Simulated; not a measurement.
Computed results, one entry a study.

```cif
data_znas2rh2
_symmetry_space_group_name_H-M 'I4/mmm'
_symmetry_Int_Tables_number 139
_cell_length_a 4.3968
_cell_length_b 4.3968
_cell_length_c 9.0824
_cell_angle_alpha 90.000
_cell_angle_beta 90.000
_cell_angle_gamma 90.000
_cell_volume 175.58
loop_
_atom_site_label
_atom_site_type_symbol
_atom_site_symmetry_multiplicity
_atom_site_Wyckoff_symbol
_atom_site_fract_x
_atom_site_fract_y
_atom_site_fract_z
_atom_site_occupancy
Rh1 Rh 4 d 0.50000 0.00000 0.25000 1
As1 As 4 e 0.00000 0.00000 0.36654 1
Zn1 Zn 2 a 0.00000 0.00000 0.00000 1
_calc_subject 'ZnAs2Rh2, from a guessed structure to a relaxed one'
_calc_method 'DFT, PBE, plane-wave PAW, files of the set soft_1, scalar-relativistic, no spin, cell and ions relaxed at zero pressure; PAW set soft_1'
_calc_program 'unnamed code'
_calc_settings 'cutoff 420 eV, 10×10×10 k-mesh, Fermi-Dirac occupations, smearing width 0.05 eV, PAW set soft 1'
_calc_cost '1 run, 68 s in all on 4 threads of Arm Neoverse V2, shared host (the runs of this entry)'
_calc_notes 'The runs have no spin, and magnetism wasn’t tested.'
_calc_space_group_relaxed 'I4/mmm'
_calc_conventional_cell 'a = 4.397, b = 4.397, c = 9.082 Å; α = 90.0°, β = 90.0°, γ = 90.0°'
_calc_volume_per_atom '17.56 Å³ (guess 12.60)'
```

[Logs are printed without paths, hosts, clocks, repeated set-up lines and the standing remarks that a program may print on its own settings, such as how far it seeks lower states.]

[Hosts, paths, dates, database ids (printed as entryN), source tags and the programs' standing remarks are cut or masked in the printed files.]
